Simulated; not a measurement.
**BaCdBO3F (built on the sites of a database entry of BaZnBO3F): phonon inputs changed**

Wanted: the effect of changed and faulty phonon settings on BaCdBO3F (built on the sites of a database entry of BaZnBO3F).

Program: an electronic-structure code. Level of theory: DFT PBEsol, scalar-relativistic, plane waves, PAW. Results are calculated unless marked as measured.

The structure was built from a prototype and need not be the compound's stable phase.

## (1) The structure

It takes space group P-6 (No. 174, hexagonal). Conventional cell: a = 5.188 Å, b = 5.188 Å, c = 4.419 Å, α = 90.00°, β = 90.00°, γ = 120.00°. Nearest to Ba lie 6 O at 2.80 Å and 3 F at 3.00 Å. Cd has 3 O at 2.20 Å and 2 F at 2.21 Å nearest. Nearest to B lie 3 O at 1.38 Å. Nearest to O lie 1 B at 1.38 Å and 1 Cd at 2.20 Å and 2 Ba at 2.80 Å. F has 2 Cd at 2.21 Å and 3 Ba at 3.00 Å nearest. Farther neighbours and most contacts between anions are not listed.

As a file:

```cif
data_structure
_symmetry_space_group_name_H-M 'P 1'
_symmetry_Int_Tables_number 1
_cell_length_a 5.1884
_cell_length_b 5.1884
_cell_length_c 4.4188
_cell_angle_alpha 90.000
_cell_angle_beta 90.000
_cell_angle_gamma 120.000
_cell_volume 103.02
loop_
_atom_site_label
_atom_site_type_symbol
_atom_site_fract_x
_atom_site_fract_y
_atom_site_fract_z
_atom_site_occupancy
Ba1 Ba 0.00000 0.00000 0.00000 1
Cd2 Cd 0.33333 0.66667 0.50000 1
B3 B 0.66667 0.33333 0.50000 1
O4 O 0.37221 0.26417 0.50000 1
O5 O 0.89196 0.62779 0.50000 1
O6 O 0.73583 0.10804 0.50000 1
F7 F 0.33333 0.66667 0.00000 1
```

## (2) Zone-centre response

The cell comes from relaxations at this level that are not shown. The zone centre comes first: it holds the modes that light can see, as far as symmetry allows. The response to a homogeneous field gives the Born charges and the dielectric tensor.

Input file input.yaml:

```yaml
crystal:
  lattice:
    - [5.188433932, 0.0, 0.0]
    - [-2.594216966, 4.493315591, 0.0]
    - [0.0, 0.0, 4.4187726628]
  atoms:
    - { symbol: Ba, position: [0.0, 0.0, 0.0] }
    - { symbol: Cd, position: [0.3333333333, 0.6666666667, 0.5] }
    - { symbol: B, position: [0.6666666667, 0.3333333333, 0.5] }
    - { symbol: O, position: [0.3722092563, 0.2641726768, 0.5] }
    - { symbol: O, position: [0.8919634205, 0.6277907437, 0.5] }
    - { symbol: O, position: [0.7358273232, 0.1080365795, 0.5] }
    - { symbol: F, position: [0.3333333333, 0.6666666667, 0.0] }
kpoints:
  mp_grid: { grid: [6, 6, 4] }
hamiltonian:
  xc: pbesol
scf:
  occupations: { method: fixed }
output:
  eigenvalues: true
phonons:
  method: dfpt
  dielectric: true
  rigid_motions: translations
```

Run with:

```console
dft run input.yaml --threads 8 --pin off --max-ram 14336MiB --backend cpu --events-out ev --progress --plain --runs-dir out
```

Numbers of over 12 decimals in the logs are rounded to 6 here.

What it wrote:

```text
Engine: dft, x86_64-unknown-linux-gnu
Pseudopotentials: kind: paw
Pseudopotential: Ba, paw, valence charge 10, recommended cutoff 420 eV (normal), Ba.paw
Pseudopotential: Cd, paw, valence charge 20, recommended cutoff 420 eV (normal), Cd.paw
Pseudopotential: B, paw, valence charge 3, recommended cutoff 420 eV (normal), B.paw
Pseudopotential: O, paw, valence charge 6, recommended cutoff 420 eV (normal), O.paw
Pseudopotential: F, paw, valence charge 7, recommended cutoff 420 eV (normal), F.paw
Functional definition: PBEsol
  exchange = pbesol_x
  correlation = pbesol_c
Crystal: 7 atoms, lattice volume = 103.016 Å³
Basis set: ecut = 420 eV, 2025 PW (Γ), exchange–correlation on 72×72×60 points (8 copies of the dense FFT grid, shifted against one another)
Bands: 36, of which v1, the nominal top of the filled ones, is band 29 counted from 1 (28 counted from 0)
Symmetry: 6 space group operations
k-points: 76 of 144 (irreducible under 1 space group operation, time reversal used)
Non-local potential: Ba, projectors of the file, l = 0: 3, l = 1: 2, l = 2: 2, l = 3: 2
Non-local potential: Cd, projectors of the file, l = 0: 3, l = 1: 2, l = 2: 2, l = 3: 1
Non-local potential: B, projectors of the file, l = 0: 2, l = 1: 2, l = 2: 1
Non-local potential: O, projectors of the file, l = 0: 2, l = 1: 2, l = 2: 1
Non-local potential: F, projectors of the file, l = 0: 2, l = 1: 2, l = 2: 1
PAW form: soft (Blöchl's): semilocal exchange-correlation on the pseudo side does not see the compensation charge
PAW frozen core: Ba, regenerated for the run's functional, and the local potential with it (the file was generated under x = pbe(κ = 0.804, μ = 0.219515), c = pbe(β = 0.066725))
PAW frozen core: Cd, regenerated for the run's functional, and the local potential with it (the file was generated under x = pbe(κ = 0.804, μ = 0.219515), c = pbe(β = 0.066725))
PAW frozen core: B, regenerated for the run's functional, and the local potential with it (the file was generated under x = pbe(κ = 0.804, μ = 0.219515), c = pbe(β = 0.066725))
PAW frozen core: O, regenerated for the run's functional, and the local potential with it (the file was generated under x = pbe(κ = 0.804, μ = 0.219515), c = pbe(β = 0.066725))
PAW frozen core: F, regenerated for the run's functional, and the local potential with it (the file was generated under x = pbe(κ = 0.804, μ = 0.219515), c = pbe(β = 0.066725))
PAW one-centre angular grid: Ba, 194 points (default); XC on 64 Gauss nodes
PAW one-centre angular grid: Cd, 590 points (default); XC on 64 Gauss nodes
PAW one-centre angular grid: B, 110 points (default); XC on 64 Gauss nodes
PAW one-centre angular grid: O, 110 points (default); XC on 64 Gauss nodes
PAW one-centre angular grid: F, 110 points (default); XC on 64 Gauss nodes
Initial density: superposition of atomic densities (neutral atoms: chi_scale 0, normalization atom), corrected by the library's trained network
Initial wavefunctions: pseudopotential atomic-orbital guess
Functional: x = pbesol(κ = 0.804, μ = 0.123457), c = pbesol(β = 0.046)
SCF iter   1: F=—  HF=-16689.263834 eV  |F-HF|=—  |Δ(HF+E_count)|=         —  Δρ=1.29e-2  dr2=1.30e-1  ethr=1.77e-3  ⟨swp⟩=5.0  Hψ=9864  notcnv=0  defer=368
preconditioner: auto → Resta (q_TF=auto, 2.479 Å⁻¹)  ε∞=4.2  [insulator: Δε(μ)=2.598 eV  Ē_g=14.366 eV  n_scr=26 (ndim 8)  ℏωp=25.9 eV  f_vac=0.092  ε∞_Penn≈4.2]
SCF iter   2: F=—  HF=-16689.228249 eV  |F-HF|=—  |Δ(HF+E_count)|=   3.56e-2  Δρ=2.28e-3  dr2=2.81e-3  ethr=2.24e-4  ⟨swp⟩=2.6  Hψ=5376  notcnv=0  defer=371
SCF iter   3: F=—  HF=-16689.228275 eV  |F-HF|=—  |Δ(HF+E_count)|=   2.62e-5  Δρ=1.01e-3  dr2=8.14e-4  ethr=4.85e-6  ⟨swp⟩=2.0  Hψ=4732  notcnv=0  defer=380
SCF iter   4: F=—  HF=-16689.228616 eV  |F-HF|=—  |Δ(HF+E_count)|=   3.41e-4  Δρ=4.32e-4  dr2=1.45e-4  ethr=1.40e-6  ⟨swp⟩=2.8  Hψ=3695  notcnv=0  defer=380
SCF iter   5: F=—  HF=-16689.228670 eV  |F-HF|=—  |Δ(HF+E_count)|=   5.38e-5  Δρ=8.95e-5  dr2=7.76e-6  ethr=2.49e-7  ⟨swp⟩=2.0  Hψ=4881  notcnv=0  defer=360
SCF iter   6: F=—  HF=-16689.228681 eV  |F-HF|=—  |Δ(HF+E_count)|=   1.06e-5  Δρ=7.06e-5  dr2=3.80e-6  ethr=1.34e-8  ⟨swp⟩=2.0  Hψ=4717  notcnv=0  defer=166
SCF iter   7: F=—  HF=-16689.228689 eV  |F-HF|=—  |Δ(HF+E_count)|=   8.69e-6  Δρ=1.49e-5  dr2=2.44e-7  ethr=6.55e-9  ⟨swp⟩=2.0  Hψ=4422  notcnv=0  defer=144
SCF iter   8: F=—  HF=-16689.228690 eV  |F-HF|=—  |Δ(HF+E_count)|=   3.86e-7  Δρ=6.89e-6  dr2=5.25e-8  ethr=4.21e-10  ⟨swp⟩=2.0  Hψ=4553  notcnv=0  defer=144
SCF iter   9: F=—  HF=-16689.228690 eV  |F-HF|=—  |Δ(HF+E_count)|=   2.35e-8  Δρ=1.11e-6  dr2=2.24e-9  ethr=9.05e-11  ⟨swp⟩=2.1  Hψ=4301  notcnv=0  defer=144
SCF iter  10: F=-16689.228690 eV  HF=-16689.228690 eV  |F-HF|=1.09e-10  |Δ(HF+E_count)|=   4.17e-9  Δρ=2.59e-7  dr2=9.65e-11  ethr=1.00e-12  ⟨swp⟩=14.9  Hψ=24092  notcnv=0
SCF 1 converged in 10 iterations: F = -16689.228690 eV  dr2 = 9.65e-11
  greatest PAW one-centre occupation: 1.000 electrons in one spin orbital (limit 2), on the Cd atom at site 1 (counted from 0), in its partial waves of l = 0
DFPT response loops at Γ: preconditioner auto → none (the input reference at scf.mixing.eps_inf says where Resta's filter doesn't serve); β = 0.50; Broyden in place of MSR1
── the response to a field inside a basis, on 6×6×4 k-points: an SCF that follows is theirs, and a resumed run solves both again ──
Bands: 30, of which v1, the nominal top of the filled ones, is band 29 counted from 1 (28 counted from 0)
k-points: 36 of 144 (irreducible under 2 space group operations, time reversal used)
Initial density: handed on by an earlier stage of this run
Initial wavefunctions: pseudopotential atomic-orbital guess (no wavefunctions were taken with the density)
Eigensolver: Dense (36 Hₖ)
SCF iter   1: F=—  HF=-16689.178511 eV  |F-HF|=—  |Δ(HF+E_count)|=         —  Δρ=4.51e-4  dr2=4.94e-5  ethr=1.00e-1
preconditioner: auto → Resta (q_TF=auto, 2.479 Å⁻¹)  ε∞=5.3  [insulator: Δε(μ)=3.099 eV  Ē_g=12.421 eV  n_scr=26 (ndim 8)  ℏωp=25.9 eV  f_vac=0.089  ε∞_Penn≈5.3]
SCF iter   2: F=—  HF=-16689.178515 eV  |F-HF|=—  |Δ(HF+E_count)|=   3.55e-6  Δρ=1.82e-4  dr2=1.34e-5  ethr=8.52e-8
SCF iter   3: F=—  HF=-16689.178518 eV  |F-HF|=—  |Δ(HF+E_count)|=   3.45e-6  Δρ=9.20e-5  dr2=2.79e-6  ethr=2.31e-8
SCF iter   4: F=—  HF=-16689.178520 eV  |F-HF|=—  |Δ(HF+E_count)|=   1.20e-6  Δρ=1.20e-5  dr2=1.12e-7  ethr=4.81e-9
SCF iter   5: F=-16689.178520 eV  HF=-16689.178520 eV  |F-HF|=9.14e-9  |Δ(HF+E_count)|=   6.81e-9  Δρ=6.61e-6  dr2=3.36e-8  ethr=1.93e-10
SCF 1 converged in 5 iterations: F = -16689.178520 eV  dr2 = 3.36e-8
  greatest PAW one-centre occupation: 1.000 electrons in one spin orbital (limit 2), on the Cd atom at site 1 (counted from 0), in its partial waves of l = 1
DFPT response loops at Γ: mixed as the last ones told, above
SCF converged after 10 iterations
Free energy (F): -16689.228690 eV
Harris-Foulkes:  -16689.228690 eV  (|F-HF|=1.09e-10)
Internal energy: -16689.228690 eV  (E = F + TS)
E sigma→0 (E₀):  -16689.228690 eV
Fermi energy:    7.002750 eV
--- Per-component energies (eV) ---
  E_band       = -548.935788
  E_kinetic    = 1456.760731
  E_local      = -6257.706857  (includes V_loc(G=0)·N_el)
  E_nonlocal   = 328.259651
  E_hartree    = 2728.591337
  E_xc         = -671.739485
  E_vxc        = -776.847787  (∫ρ·V_xc dr)
  E_paw        = -9883.466109  (= ΣΔE_a)
  E_vpaw       = -756.593353  (= ΣTr[D̂ρ^β])
  E_aug_tail   = 0.009437  (compensation charges beyond the density's cutoff)
  E_ewald      = -4390.593805
  E_core_change = 0.656410  (= ΣΔE_core)
  E_smearing   = -0.000000  (= −TS)
  E_closure    = 0.000000  (closes the sum)
  Σ components = -16689.228690   (vs F -16689.228690, Δ=0.00e0)
--- Band table (eV; the first three rows and the last of 76) ---
  k-point 0: bands = [... 25 lower, 5.6473, 5.9219, 6.2073, 6.2073, 9.7630, 12.6733, 13.4942, 13.4942, ... 3 higher]
  k-point 1: bands = [... 25 lower, 5.8493, 6.1752, 6.1752, 6.4786, 10.5738, 12.5886, 13.5649, 13.5649, ... 3 higher]
  k-point 2: bands = [... 25 lower, 6.0525, 6.1157, 6.1157, 6.9938, 12.0061, 12.1634, 13.8075, 13.8075, ... 3 higher]
  k-point 75: bands = [... 25 lower, 5.6398, 5.9698, 6.1778, 7.0023, 12.3399, 12.7459, 13.2414, 14.0420, ... 3 higher]
--- Phonons (Γ-DFPT): 11 representative perturbations + reference, on 76 of 144 k-points (Σ response iterations 41) ---
  k mesh reduced under 1 symmetry operation, with k and −k counted as one. Each operation leaves every solved perturbation unchanged. A smaller set is not considered because the run solves the response to a homogeneous field
  ASR residual: 6.072e-4 → 0.000e0 eV/Å²; symmetrization residual: 3.269e-4 eV/Å²
  ASR residual per site (eV/Å²): 1.39e-4 3.20e-4 1.01e-4 8.01e-5 9.83e-5 9.19e-5 6.07e-4
  Γ frequencies (cm⁻¹): 0.00 0.00 0.00 54.69 54.69 96.38 103.69 103.69 153.34 153.34 154.44 243.42 243.42 333.26 429.95 602.00 602.00 713.01 903.34 1225.47 1225.47
  ε∞ (high-frequency dielectric tensor):
        3.321625    -0.000000     0.000000
       -0.000000     3.321625     0.000000
        0.000000     0.000000     3.084714
  ε⁰ (static dielectric tensor: ions relaxed, cell fixed):
       25.938509     0.000000    -0.000000
        0.000000    25.938509    -0.000000
       -0.000000    -0.000000    14.044086
  ε⁰ − ε∞ (ionic part):
       22.616884     0.000000    -0.000000
        0.000000    22.616884    -0.000000
       -0.000000    -0.000000    10.959372
  softest optical mode at Γ: 54.69 cm⁻¹; the repairs (sum rule, projections) moved no ω² at Γ by more than (13.53 cm⁻¹)²
  Born effective charges Z* (e; rows j = field, columns β = displacement):
    site 0:
         2.40302   -0.01740    0.00000
         0.01740    2.40302    0.00000
         0.00000    0.00000    3.31718
    site 1:
         2.36473   -0.07161    0.00000
         0.07161    2.36473    0.00000
         0.00000    0.00000    2.15961
    site 2:
         2.82159    0.44106    0.00000
        -0.44106    2.82159    0.00000
         0.00000    0.00000    0.08865
    site 3:
        -2.60695   -0.27192    0.00000
        -0.01258   -1.71293    0.00000
         0.00000    0.00000   -1.24054
    site 4:
        -1.81324   -0.44567    0.00000
        -0.18633   -2.50664    0.00000
         0.00000    0.00000   -1.24054
    site 5:
        -2.05962    0.32858    0.00000
         0.58792   -2.26025    0.00000
         0.00000    0.00000   -1.24054
    site 6:
        -1.10953    0.03696    0.00000
        -0.03696   -1.10953    0.00000
         0.00000    0.00000   -1.84382
  Z* charge neutrality: 3.167e-3 e pre-enforcement
  solved inside a basis spanned on kpoints, on 6×6×4 k-points, its susceptibility summed on 6×6×8: ε∞ is read to err by 8.6e-3, Z* by 2.2e-2 e (field_mesh: kpoints solves on kpoints); Z* is corrected for what the basis lacks
  optical modes at Γ without the LO–TO term, one row a degenerate level:
      ω (cm⁻¹)  modes    IR ((D/Å)²/amu)
         54.69      2             5.6120
         96.38      1             2.4607
        103.69      2             0.5026
        153.34      2             0.0000
        154.44      1             5.7297
        243.42      2            12.6534
        333.26      1             0.0000
        429.95      1             3.9449
        602.00      2             2.2489
        713.01      1             1.4732
[...]
optical modes at Γ + LO–TO along q̂ = [1.0000, 0.0000, 0.0000]:
      ω (cm⁻¹)  modes    IR ((D/Å)²/amu)
[...]
optical modes at Γ + LO–TO along q̂ = [0.0000, 1.0000, 0.0000]:
      ω (cm⁻¹)  modes    IR ((D/Å)²/amu)
[...]
optical modes at Γ + LO–TO along q̂ = [0.0000, 0.0000, 1.0000]:
      ω (cm⁻¹)  modes    IR ((D/Å)²/amu)
         54.69      2             5.6120
        103.69      2             0.5026
        113.28      1             0.0912
        153.34      2             0.0000
        243.42      2            12.6534
        254.16      1             4.8939
        333.26      1             0.0000
        468.75      1             6.4010
        602.00      2             2.2489
        721.50      1             2.2224
        903.34      1             0.0000
       1225.47      2            63.4409
```

Wall time 40 s (8 threads of Intel Xeon 6975P-C (Granite Rapids), shared host); peak memory 1.6 GiB.

A gap read on the k-mesh alone can miss the band edges.

This step gave:

* gap on the k-mesh: 2.760 eV
* volume per atom: 14.72 Å³
* sum-rule residual before enforcement: 6.07e-4 eV/Å²
* miss of the charge sum rule: 0.003167 e
* estimated error of the dielectric tensor: 0.008634
* estimated error of the Born charges: 0.02172 e
* point group: -6
* highest optical mode at the zone centre (no LO-TO term): 1225 cm⁻¹
* lowest optical zone-centre mode: 54.69 cm⁻¹
* mean high-frequency dielectric constant: 3.243
* largest Born charge (third of the trace): 2.708 e
* mean static dielectric constant: 21.97
* top of the zone-centre spectrum with the field: 1307 cm⁻¹

Without the LO-TO term. Patterns of degenerate modes are one choice out of their space. Modes at Γ, with each element's share of the kinetic energy:

| mode | frequency (cm⁻¹) | symmetry | Ba % | Cd % | B % | O % | F % |
| --- | --- | --- | --- | --- | --- | --- | --- |
| 1 | 0.0 | acoustic | 42 | 34 | 3 | 15 | 6 |
| 2 | 0.0 | acoustic | 42 | 34 | 3 | 15 | 6 |
| 3 | 0.0 | acoustic | 42 | 34 | 3 | 15 | 6 |
| 4 | 54.7 | E' | 9 | 1 | 0 | 0 | 90 |
| 5 | 54.7 | E' | 9 | 1 | 0 | 0 | 90 |
| 6 | 96.4 | A'' | 58 | 30 | 1 | 6 | 5 |
| 7 | 103.7 | E' | 49 | 41 | 1 | 6 | 3 |
| 8 | 103.7 | E' | 49 | 41 | 1 | 6 | 3 |
| 9 | 153.3 | E'' | 0 | 0 | 0 | 100 | 0 |
| 10 | 153.3 | E'' | 0 | 0 | 0 | 100 | 0 |
| 11 | 154.4 | A'' | 1 | 26 | 14 | 59 | 0 |
| 12 | 243.4 | E' | 1 | 23 | 14 | 61 | 1 |
| 13 | 243.4 | E' | 1 | 23 | 14 | 61 | 1 |
| 14 | 333.3 | A' | 0 | 0 | 0 | 100 | 0 |
| 15 | 429.9 | A'' | 0 | 10 | 0 | 1 | 89 |
| 16 | 602.0 | E' | 0 | 1 | 7 | 92 | 0 |
| 17 | 602.0 | E' | 0 | 1 | 7 | 92 | 0 |
| 18 | 713.0 | A'' | 0 | 0 | 81 | 19 | 0 |
| 19 | 903.3 | A' | 0 | 0 | 0 | 100 | 0 |
| 20 | 1225.5 | E' | 0 | 0 | 75 | 25 | 0 |
| 21 | 1225.5 | E' | 0 | 0 | 75 | 25 | 0 |

Displacements in mode 5 (54.7 cm⁻¹), the largest set to 1:
```
Ba1  0.00 -0.12  0.00
Cd2  0.03 -0.04  0.00
B3   0.03  0.00  0.00
O4   0.00  0.03  0.00
O5   0.01  0.01  0.00
O6   0.03  0.03  0.00
F7  -0.20  1.00  0.00
```

Displacements in mode 16 (602.0 cm⁻¹), the largest set to 1:
```
Ba1  0.00  0.01  0.00
Cd2  0.03 -0.04  0.00
B3  -0.18 -0.55  0.00
O4  -0.62  1.00  0.00
O5  -0.44 -0.68  0.00
O6   0.93  0.32  0.00
F7   0.02 -0.05  0.00
```

Before it was imposed, the acoustic sum rule was missed by 6.1e-4 eV/Å² and the charge sum rule by 0.0032 e. Small misses are needed for a sound result but don't prove that mesh and cutoff are converged. The lowest optical mode is real, 54.7 cm⁻¹.

[end of part 1 of 3]

[Logs are printed without paths, hosts, clocks, repeated set-up lines and the standing remarks that a program may print on its own settings, such as how far it seeks lower states.]

[Hosts, paths, dates, database ids (printed as entryN), source tags and the programs' standing remarks are cut or masked in the printed files.]
